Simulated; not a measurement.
# F on Pt(111): change of the work function

Wanted: Δφ(θ) for F/Pt(111), starting from the fcc site.

Main program and level: unnamed code; plane-wave DFT, PBE, built-in PAW (set soft_1); PAW set soft_1.

## 1. The starting structure

The cell holds 4 atoms: 4 Pt. Cell: a = 2.772 Å, b = 2.772 Å, c = 24.790 Å, α = 90.0°, β = 90.0°, γ = 60.0°. Vacuum lies along c.

## 2. The clean slab

The bare slab comes first, as the zero from which every change is counted. The two lowest layers are held at bulk places and the upper ones relax. The dipole correction removes the false field that a one-sided slab makes across the periodic vacuum, so each face gets a flat vacuum level of its own.

File input.yaml:

```yaml
crystal:
  lattice:
    - [2.7718585823, 0.0, 0.0]
    - [1.3859292911, 2.4004999479, 0.0]
    - [0.0, 0.0, 24.7896391657]
  atoms:
    - { symbol: Pt, position: [0.0, 0.0, 0.3630549013] }
    - { symbol: Pt, position: [0.3333333333, 0.3333333333, 0.4543516338] }
    - { symbol: Pt, position: [0.6666666667, 0.6666666667, 0.5456483662] }
    - { symbol: Pt, position: [0.0, 0.0, 0.6369450987] }
kpoints:
  mp_grid: { grid: [12, 12, 1] }
hamiltonian:
  xc: pbe
  pseudopotentials: { kind: paw, paw: { folder: soft_1 } }
scf:
  occupations: { method: fermi_dirac, width: 0.1 }
  convergence: { dr2_threshold: 1.0e-08 }
efield:
  axis: 3
  dipole_correction: true
  ramp_position: 0.97
  ramp_width: 0.06
relax:
  f_tol: 0.02
  max_steps: 60
  constraints: [{ sites: [0, 1] }]
output:
  write_potential: true
  write_density: true
  volumetric_format: npy
```

Started as:

```bash
dft run input.yaml --threads 4 --pin off --max-ram 16384MiB --backend cpu --events-out ev --progress --plain --runs-dir out
```

Numbers of over 12 decimals in the logs are rounded to 6 here.

Output:

```text
Engine: dft, aarch64-unknown-linux-gnu
Pseudopotentials: kind: paw
Pseudopotential: Pt, paw, valence charge 18, recommended cutoff 420 eV (normal), soft_1/Pt.paw
Functional definition: PBE
  parameter kappa = 0.804
  parameter beta = 0.066725
  exchange = pbe_x(kappa = kappa, mu = beta*pi^2/3)
  correlation = pbe_c(beta = beta)
Crystal: 4 atoms, lattice volume = 164.946 Å³
Basis set: ecut = 420 eV, 3263 PW (Γ), exchange–correlation on 40×40×360 points (8 copies of the dense FFT grid, shifted against one another)
Bands: 44, of which v1, the nominal top of the filled ones, is band 36 counted from 1 (35 counted from 0)
Symmetry: 6 space group operations
k-points: 19 of 144 (time reversal used)
Non-local potential: Pt, projectors of the file, l = 0: 3, l = 1: 2, l = 2: 2, l = 3: 1
PAW form: soft (Blöchl's): semilocal exchange-correlation on the pseudo side does not see the compensation charge
PAW one-centre angular grid: Pt, 590 points (default); XC on 64 Gauss nodes
Initial density: superposition of atomic densities (neutral atoms: chi_scale 0, normalization atom)
Initial wavefunctions: pseudopotential atomic-orbital guess
Functional: x = pbe(κ = 0.804, μ = 0.219515), c = pbe(β = 0.066725)
SCF iter   1: F=—  HF=-50099.120168 eV  |F-HF|=—  |Δ(HF+E_count)|=         —  Δρ=5.40e-2  dr2=5.69e0  ethr=3.10e-3  p=0.000 e·Å  D=2.42e-14 V/Å  ΔV_dip=-0.00 eV  dr2_dipole=7.71e-9  V_vac-E_F(+/−)=4.64/4.64 eV  ⟨swp⟩=8.5  Hψ=3686  notcnv=0  defer=1
efield: sawtooth ramp at fractional position 0.9700 (set: `efield.ramp_position`, or a place that a band, a saddle search or an elastic batch's reference lends), width 0.0600; the density the first Hamiltonian is built on has a dipole p = 0.000 e·Å; the dipole correction subtracts the counter field D = 2.42e-14 V/Å, which shifts the + side's vacuum level by -0.00 eV against the − side's; the planar-averaged density in the ramp window peaks in size at 4.9e-6 e/Å³
preconditioner: auto → LDOS  [metal: Δε(μ)=0.018 eV  Ē_g=7.633 eV  σ=0.100 eV  W_gap=0.05  n_scr=18 (ndim 8)  ℏωp=18.3 eV  f_vac=0.584  D(μ)=6.11/eV (n_scr^D=20)  β→1.0]
SCF iter   2: F=—  HF=-50098.968705 eV  |F-HF|=—  |Δ(HF+E_count)|=   1.51e-1  Δρ=4.62e-2  dr2=4.25e0  ethr=3.10e-3  p=-0.000 e·Å  D=-6.74e-5 V/Å  ΔV_dip=0.00 eV  dr2_dipole=8.95e-8  V_vac-E_F(+/−)=5.65/5.64 eV  ⟨swp⟩=3.0  Hψ=2197  notcnv=0  defer=18
SCF iter   3: F=—  HF=-50097.806818 eV  |F-HF|=—  |Δ(HF+E_count)|=    1.16e0  Δρ=8.79e-3  dr2=3.45e-1  ethr=3.10e-3  p=-0.000 e·Å  D=-8.31e-6 V/Å  ΔV_dip=0.00 eV  dr2_dipole=3.98e-11  V_vac-E_F(+/−)=5.70/5.70 eV  ⟨swp⟩=2.3  Hψ=1697  notcnv=0  defer=16
SCF iter   4: F=—  HF=-50097.775758 eV  |F-HF|=—  |Δ(HF+E_count)|=   3.11e-2  Δρ=4.07e-3  dr2=1.67e-1  ethr=4.80e-4  p=-0.000 e·Å  D=-8.55e-6 V/Å  ΔV_dip=0.00 eV  dr2_dipole=1.16e-9  V_vac-E_F(+/−)=5.52/5.52 eV  ⟨swp⟩=2.8  Hψ=1567  notcnv=0  defer=18
SCF iter   5: F=—  HF=-50097.759115 eV  |F-HF|=—  |Δ(HF+E_count)|=   1.66e-2  Δρ=1.51e-3  dr2=2.38e-2  ethr=2.32e-4  p=-0.000 e·Å  D=-4.19e-6 V/Å  ΔV_dip=0.00 eV  dr2_dipole=5.32e-10  V_vac-E_F(+/−)=5.65/5.65 eV  ⟨swp⟩=2.2  Hψ=1308  notcnv=0  defer=18
SCF iter   6: F=—  HF=-50097.757882 eV  |F-HF|=—  |Δ(HF+E_count)|=   1.23e-3  Δρ=7.68e-4  dr2=1.37e-3  ethr=3.31e-5  p=0.000 e·Å  D=2.00e-7 V/Å  ΔV_dip=-0.00 eV  dr2_dipole=4.16e-11  V_vac-E_F(+/−)=5.67/5.67 eV  ⟨swp⟩=2.1  Hψ=1104  notcnv=0  defer=18
SCF iter   7: F=—  HF=-50097.757680 eV  |F-HF|=—  |Δ(HF+E_count)|=   2.02e-4  Δρ=2.06e-4  dr2=5.65e-5  ethr=1.91e-6  p=0.000 e·Å  D=5.24e-7 V/Å  ΔV_dip=-0.00 eV  dr2_dipole=4.26e-11  V_vac-E_F(+/−)=5.66/5.66 eV  ⟨swp⟩=2.0  Hψ=1189  notcnv=0  defer=18
SCF iter   8: F=—  HF=-50097.757712 eV  |F-HF|=—  |Δ(HF+E_count)|=   3.17e-5  Δρ=5.86e-5  dr2=5.72e-6  ethr=7.84e-8  p=0.000 e·Å  D=5.06e-7 V/Å  ΔV_dip=-0.00 eV  dr2_dipole=1.16e-11  V_vac-E_F(+/−)=5.66/5.66 eV  ⟨swp⟩=2.7  Hψ=1700  notcnv=0  defer=18
SCF iter   9: F=—  HF=-50097.757720 eV  |F-HF|=—  |Δ(HF+E_count)|=   7.69e-6  Δρ=1.49e-5  dr2=5.65e-7  ethr=7.95e-9  p=-0.000 e·Å  D=-2.98e-7 V/Å  ΔV_dip=0.00 eV  dr2_dipole=1.10e-12  V_vac-E_F(+/−)=5.66/5.66 eV  ⟨swp⟩=2.7  Hψ=1539  notcnv=0  defer=18
SCF iter  10: F=—  HF=-50097.757719 eV  |F-HF|=—  |Δ(HF+E_count)|=   3.85e-8  Δρ=2.03e-6  dr2=1.52e-8  ethr=7.85e-10  p=0.000 e·Å  D=3.63e-7 V/Å  ΔV_dip=-0.00 eV  dr2_dipole=4.86e-12  V_vac-E_F(+/−)=5.66/5.66 eV  ⟨swp⟩=2.2  Hψ=1317  notcnv=0  defer=18
SCF iter  11: F=-50097.757719 eV  HF=-50097.757719 eV  |F-HF|=2.17e-9  |Δ(HF+E_count)|=   1.00e-8  Δρ=5.58e-7  dr2=6.17e-10  ethr=1.39e-11  p=-0.000 e·Å  D=-4.43e-7 V/Å  ΔV_dip=0.00 eV  dr2_dipole=6.49e-12  V_vac-E_F(+/−)=5.66/5.66 eV  ⟨swp⟩=10.1  Hψ=5929  notcnv=0
SCF 1 converged in 11 iterations: F = -50097.757719 eV  dr2 = 6.17e-10
  greatest PAW one-centre occupation: 1.000 electrons in one spin orbital (limit 2), on the Pt atom at site 2 (counted from 0), in its partial waves of l = 0
relax step   1: F+E_penalty+E_count = -50097.75771950 eV  Δ(F+E_penalty+E_count) = +0.000e0 eV  max|allowed force component| = 4.865e-1 eV/Å  Δτ_max = 0.0000 Å  (11 SCF iters, accepted)
Initial density: handed on by an earlier stage of this run
Initial wavefunctions: those handed on with the density
iter 1 solved again at ethr=6.19e-4 eV; its pass at ethr=3.10e-3 eV (dr2=4.45e-1 eV) is discarded
SCF iter   1: F=—  HF=-50097.798289 eV  |F-HF|=—  |Δ(HF+E_count)|=         —  Δρ=9.92e-3  dr2=4.79e-1  ethr=6.19e-4  p=-0.000 e·Å  D=-1.13e-6 V/Å  ΔV_dip=0.00 eV  dr2_dipole=1.50e-1  V_vac-E_F(+/−)=5.71/5.71 eV  ⟨swp⟩=1.5  Hψ=3272  notcnv=0  defer=10
efield: sawtooth ramp at fractional position 0.9700 (set: `efield.ramp_position`, or a place that a band, a saddle search or an elastic batch's reference lends), width 0.0600; the density the first Hamiltonian is built on has a dipole p = -0.000 e·Å; the dipole correction subtracts the counter field D = -1.13e-6 V/Å, which shifts the + side's vacuum level by +0.00 eV against the − side's; the planar-averaged density in the ramp window peaks in size at 1.6e-5 e/Å³
eigensolver tolerance schedule calibrated: the retry pair's looser diagonalisation under-reported the residual by θ = 0.07 (0.10/decade); ethr = c·dr2/N_el runs at the constant in force after the calibration composes with the one it found (an armed cap, an earlier calibration), c = 1.0e-1
preconditioner: auto → LDOS  [metal: Δε(μ)=0.018 eV  Ē_g=7.718 eV  σ=0.100 eV  W_gap=0.05  n_scr=18 (ndim 8)  ℏωp=18.3 eV  f_vac=0.574  D(μ)=6.66/eV (n_scr^D=50)  β→1.0]
[...]
SCF iter   7: F=—  HF=-50097.779916 eV  |F-HF|=—  |Δ(HF+E_count)|=   1.72e-5  Δρ=3.35e-5  dr2=9.78e-6  ethr=8.31e-8  p=-0.001 e·Å  D=-1.11e-3 V/Å  ΔV_dip=0.03 eV  dr2_dipole=5.05e-8  V_vac-E_F(+/−)=5.70/5.67 eV  ⟨swp⟩=1.3  Hψ=862  notcnv=0  defer=18
SCF iter   8: F=—  HF=-50097.779913 eV  |F-HF|=—  |Δ(HF+E_count)|=   3.83e-6  Δρ=1.12e-5  dr2=7.38e-7  ethr=1.36e-8  p=-0.001 e·Å  D=-1.07e-3 V/Å  ΔV_dip=0.03 eV  dr2_dipole=7.87e-9  V_vac-E_F(+/−)=5.70/5.67 eV  ⟨swp⟩=1.4  Hψ=907  notcnv=0  defer=17
SCF iter   9: F=—  HF=-50097.779913 eV  |F-HF|=—  |Δ(HF+E_count)|=   1.65e-7  Δρ=4.05e-6  dr2=4.72e-8  ethr=1.03e-9  p=-0.001 e·Å  D=-1.05e-3 V/Å  ΔV_dip=0.03 eV  dr2_dipole=1.61e-10  V_vac-E_F(+/−)=5.70/5.67 eV  ⟨swp⟩=2.1  Hψ=1187  notcnv=0  defer=17
SCF iter  10: F=-50097.779913 eV  HF=-50097.779913 eV  |F-HF|=6.42e-9  |Δ(HF+E_count)|=   2.55e-8  Δρ=1.30e-6  dr2=6.83e-9  ethr=1.39e-11  p=-0.001 e·Å  D=-1.05e-3 V/Å  ΔV_dip=0.03 eV  dr2_dipole=3.93e-10  V_vac-E_F(+/−)=5.70/5.67 eV  ⟨swp⟩=10.7  Hψ=6052  notcnv=0
SCF 3 converged in 10 iterations: F = -50097.779913 eV  dr2 = 6.83e-9
relax step   3: F+E_penalty+E_count = -50097.77991284 eV  Δ(F+E_penalty+E_count) = -1.114e-2 eV  max|allowed force component| = 7.153e-2 eV/Å  Δτ_max = 0.0925 Å  (10 SCF iters, accepted)
SCF iter   1: F=—  HF=-50097.780509 eV  |F-HF|=—  |Δ(HF+E_count)|=         —  Δρ=7.61e-4  dr2=5.09e-3  ethr=8.18e-5  p=-0.001 e·Å  D=-1.05e-3 V/Å  ΔV_dip=0.03 eV  dr2_dipole=1.73e-3  V_vac-E_F(+/−)=5.70/5.68 eV  ⟨swp⟩=2.0  Hψ=1416  notcnv=0  defer=21
efield: sawtooth ramp at fractional position 0.9700 (set: `efield.ramp_position`, or a place that a band, a saddle search or an elastic batch's reference lends), width 0.0600; the density the first Hamiltonian is built on has a dipole p = -0.001 e·Å; the dipole correction subtracts the counter field D = -1.05e-3 V/Å, which shifts the + side's vacuum level by +0.03 eV against the − side's; the planar-averaged density in the ramp window peaks in size at 1.4e-5 e/Å³
preconditioner: auto → LDOS  [metal: Δε(μ)=0.023 eV  Ē_g=7.757 eV  σ=0.100 eV  W_gap=0.06  n_scr=18 (ndim 8)  ℏωp=18.3 eV  f_vac=0.578  D(μ)=6.70/eV (n_scr^D=50)  β→1.0]
SCF iter   2: F=—  HF=-50097.780459 eV  |F-HF|=—  |Δ(HF+E_count)|=   4.97e-5  Δρ=3.38e-4  dr2=1.04e-3  ethr=7.07e-6  p=-0.001 e·Å  D=-6.29e-4 V/Å  ΔV_dip=0.02 eV  dr2_dipole=2.95e-4  V_vac-E_F(+/−)=5.69/5.67 eV  ⟨swp⟩=2.1  Hψ=1241  notcnv=0  defer=18
SCF iter   3: F=—  HF=-50097.780385 eV  |F-HF|=—  |Δ(HF+E_count)|=   7.39e-5  Δρ=2.53e-4  dr2=3.23e-4  ethr=1.45e-6  p=-0.002 e·Å  D=-1.78e-3 V/Å  ΔV_dip=0.04 eV  dr2_dipole=1.47e-6  V_vac-E_F(+/−)=5.72/5.67 eV  ⟨swp⟩=2.1  Hψ=1333  notcnv=0  defer=18
SCF iter   4: F=—  HF=-50097.780332 eV  |F-HF|=—  |Δ(HF+E_count)|=   5.27e-5  Δρ=5.04e-5  dr2=1.56e-5  ethr=4.48e-7  p=-0.001 e·Å  D=-1.25e-3 V/Å  ΔV_dip=0.03 eV  dr2_dipole=7.06e-7  V_vac-E_F(+/−)=5.70/5.67 eV  ⟨swp⟩=2.5  Hψ=1325  notcnv=0  defer=18
SCF iter   5: F=—  HF=-50097.780334 eV  |F-HF|=—  |Δ(HF+E_count)|=   1.54e-6  Δρ=2.47e-5  dr2=4.28e-6  ethr=2.16e-8  p=-0.001 e·Å  D=-1.28e-3 V/Å  ΔV_dip=0.03 eV  dr2_dipole=5.72e-8  V_vac-E_F(+/−)=5.70/5.67 eV  ⟨swp⟩=2.9  Hψ=1390  notcnv=0  defer=18
SCF iter   6: F=—  HF=-50097.780334 eV  |F-HF|=—  |Δ(HF+E_count)|=   2.73e-7  Δρ=1.31e-5  dr2=1.28e-6  ethr=5.95e-9  p=-0.001 e·Å  D=-1.27e-3 V/Å  ΔV_dip=0.03 eV  dr2_dipole=1.59e-9  V_vac-E_F(+/−)=5.70/5.67 eV  ⟨swp⟩=1.1  Hψ=824  notcnv=0  defer=18
SCF iter   7: F=—  HF=-50097.780334 eV  |F-HF|=—  |Δ(HF+E_count)|=   8.88e-8  Δρ=4.79e-6  dr2=1.99e-7  ethr=1.78e-9  p=-0.001 e·Å  D=-1.26e-3 V/Å  ΔV_dip=0.03 eV  dr2_dipole=1.77e-9  V_vac-E_F(+/−)=5.70/5.67 eV  ⟨swp⟩=1.2  Hψ=824  notcnv=0  defer=18
SCF iter   8: F=—  HF=-50097.780334 eV  |F-HF|=—  |Δ(HF+E_count)|=   1.46e-8  Δρ=1.76e-6  dr2=1.56e-8  ethr=2.77e-10  p=-0.001 e·Å  D=-1.27e-3 V/Å  ΔV_dip=0.03 eV  dr2_dipole=1.44e-10  V_vac-E_F(+/−)=5.70/5.67 eV  ⟨swp⟩=1.4  Hψ=881  notcnv=0  defer=18
SCF iter   9: F=-50097.780334 eV  HF=-50097.780334 eV  |F-HF|=2.28e-9  |Δ(HF+E_count)|=   1.46e-8  Δρ=5.74e-7  dr2=9.17e-10  ethr=1.39e-11  p=-0.001 e·Å  D=-1.27e-3 V/Å  ΔV_dip=0.03 eV  dr2_dipole=2.01e-12  V_vac-E_F(+/−)=5.70/5.67 eV  ⟨swp⟩=10.0  Hψ=5757  notcnv=0
SCF 4 converged in 9 iterations: F = -50097.780334 eV  dr2 = 9.17e-10
relax step   4: F+E_penalty+E_count = -50097.78033438 eV  Δ(F+E_penalty+E_count) = -4.215e-4 eV  max|allowed force component| = 3.449e-4 eV/Å  Δτ_max = 0.0132 Å  (9 SCF iters, accepted)
NSCF: frozen V_eff on 19 k-points
the band table was solved once a step of the walk had ended and its energy, with any forces and stress, was formed, with the checks that follow a solve (4579 applications of the Hamiltonian). They found nothing against the state; the energy, forces and stress were not computed again (output.eigenvalues in the input reference)
WARN: The output density's exchange-correlation potential varies sharply where the density is thin. Do not read a vacuum level from v_tot or v_xc, or from such a field of the output density. On a cell that repeats whose density bears no net charge and no dipole along the vacuum's axis use v_es (v_loc + v_h of the components); under efield.dipole_correction with no amplitude use v_es + v_field, which holds any externa [...]
SCF converged after 9 iterations
Free energy (F): -50097.780334 eV
Harris-Foulkes:  -50097.780334 eV  (|F-HF|=2.28e-9)
Internal energy: -50097.562152 eV  (E = F + TS)
E sigma→0 (E₀):  -50097.671243 eV
Entropy (-TS):   -0.218182 eV (-54.546 meV/atom)
Fermi energy:    4.899077 eV
Dipole field:    D = -0.001269 V/Å  (p = -0.001156 e·Å, saw-weighted, corrected)
Work function:   Φ+ = 5.7038 eV   Φ− = 5.6724 eV
Levels:          The Fermi level and band energies are counted from a zero that moves with the ramp; work functions are not
--- Per-component energies (eV) ---
  E_band       = -1819.558105
  E_kinetic    = 2383.665752
  E_local      = -123829.564704  (includes V_loc(G=0)·N_el)
  E_nonlocal   = 815.359272
  E_hartree    = 60581.318336
  E_xc         = -926.609436
  E_vxc        = -1081.730454  (∫ρ·V_xc dr)
  E_paw        = -37935.226514  (= ΣΔE_a)
  E_vpaw       = -1269.928678  (= ΣTr[D̂ρ^β])
  E_aug_tail   = 0.004540  (compensation charges beyond the density's cutoff)
  E_efield     = 0.000001  (sawtooth field / dipole correction)
  E_vefield    = 0.003622  (∫n·V_field dr)
  E_ewald      = 48813.490601
  E_smearing   = -0.218182  (= −TS)
  E_closure    = -0.000000  (closes the sum)
  Σ components = -50097.780334   (vs F -50097.780334, Δ=0.00e0)
--- Forces (eV/Å), atoms counted from 1 ---
  atom   1  Pt    -0.00000000     0.00000000    -0.47836430
  atom   2  Pt     0.00000000     0.00000000     0.47814612
  atom   3  Pt    -0.00000000    -0.00000000     0.00034494
  atom   4  Pt    -0.00000000     0.00000000    -0.00013519
  max |Σ_I F_I| component: 8.42e-6 eV/Å
--- Band table (eV; the first three rows and the last of 19) ---
  k-point 0: bands = [... 32 lower, 3.3709, 3.7286, 3.7286, 4.4531, 4.4531, 4.4656, 4.8726, 4.8726, ... 4 higher]
  k-point 1: bands = [... 32 lower, 3.2553, 3.5684, 3.7361, 3.8492, 4.2358, 4.4470, 4.8829, 5.4100, ... 4 higher]
  k-point 2: bands = [... 32 lower, 3.0448, 3.1528, 3.4970, 3.7123, 4.4243, 4.6008, 4.9055, 6.3605, ... 4 higher]
  k-point 18: bands = [... 32 lower, 4.2531, 4.5920, 4.6073, 4.6203, 9.8446, 9.8753, 9.8831, 10.6165, ... 4 higher]
--- Relaxed structure (4 steps of the walk, 4 accepted, 0 SCFs on fresh bases) ---
  F+E_penalty+E_count = -50097.78033438 eV   max|allowed force component| = 3.449e-4 eV/Å
  atoms:
    - { symbol: Pt, position: [0.0, 0.0, 0.363055] }
    - { symbol: Pt, position: [0.333333, 0.333333, 0.454352] }
    - { symbol: Pt, position: [0.666667, 0.666667, 0.547394] }
    - { symbol: Pt, position: [1.777081647554699e-18, -8.88540823777356e-19, 0.641595] }
```

The job ended after 17 s (4 threads of Arm Neoverse V1, shared host; peak memory 0.48 GiB).

Relaxation path:

```csv
step,energy less that of the first step (eV),largest force component (eV/Å)
1,0.0000,0.4865
2,-0.0111,0.3318
3,-0.0222,0.0715
4,-0.0226,0.0003
```

Forces are held to the 6 operations that the run works with; a distortion that breaks them can't arise in this run.

The atoms that moved most (Å):

```csv
atom,dx,dy,dz,length
Pt4,0.000,0.000,0.115,0.115
Pt3,0.000,0.000,0.043,0.043
```

This step gave:

```yaml
energy_at_zero_smearing: -50097.6712 eV
work_function_upper_face: 5.704 eV
work_function_lower_face: 5.672 eV
dipole_along_the_normal: -0.001156 e·Å
step_between_the_vacuum_levels: 0.03144 eV
```

Running mean over 2.263 Å of the planar mean; the ramp of the sawtooth is left out. Table of electron's electrostatic potential energy less the Fermi level by z:

```csv
z (Å),electron's electrostatic potential energy less the Fermi level (eV)
3.5,5.67
4.0,5.67
4.5,5.67
5.0,5.67
5.5,5.66
6.0,5.61
6.5,5.42
7.0,4.60
7.5,1.17
8.0,-4.87
8.5,-9.84
9.0,-11.5
9.5,-11.8
10.0,-12.0
10.5,-12.0
11.0,-12.1
11.5,-12.0
12.0,-11.7
12.5,-11.6
13.0,-11.8
13.5,-12.0
14.0,-11.7
14.5,-11.1
15.0,-11.1
15.5,-11.4
16.0,-11.2
16.5,-9.08
17.0,-3.62
17.5,2.17
18.0,4.90
18.5,5.52
19.0,5.66
19.5,5.69
20.0,5.70
20.5,5.70
21.0,5.70
21.5,5.70
```

The relaxation took 4 steps and lowered the energy by 0.023 eV; the largest force on the free atoms ends at 3.4e-4 eV/Å.

The work function of the upper face is 5.70 eV.

[end of part 1 of 4]

[Logs are printed without paths, hosts, clocks, repeated set-up lines and the standing remarks that a program may print on its own settings, such as how far it seeks lower states.]

[Hosts, paths, dates, database ids (printed as entryN), source tags and the programs' standing remarks are cut or masked in the printed files.]

[Maps of the electrostatic potential energy from the program leave out the sawtooth potential of an applied field or a dipole correction, so their vacuum need not be flat; planar profiles and work functions include it.]
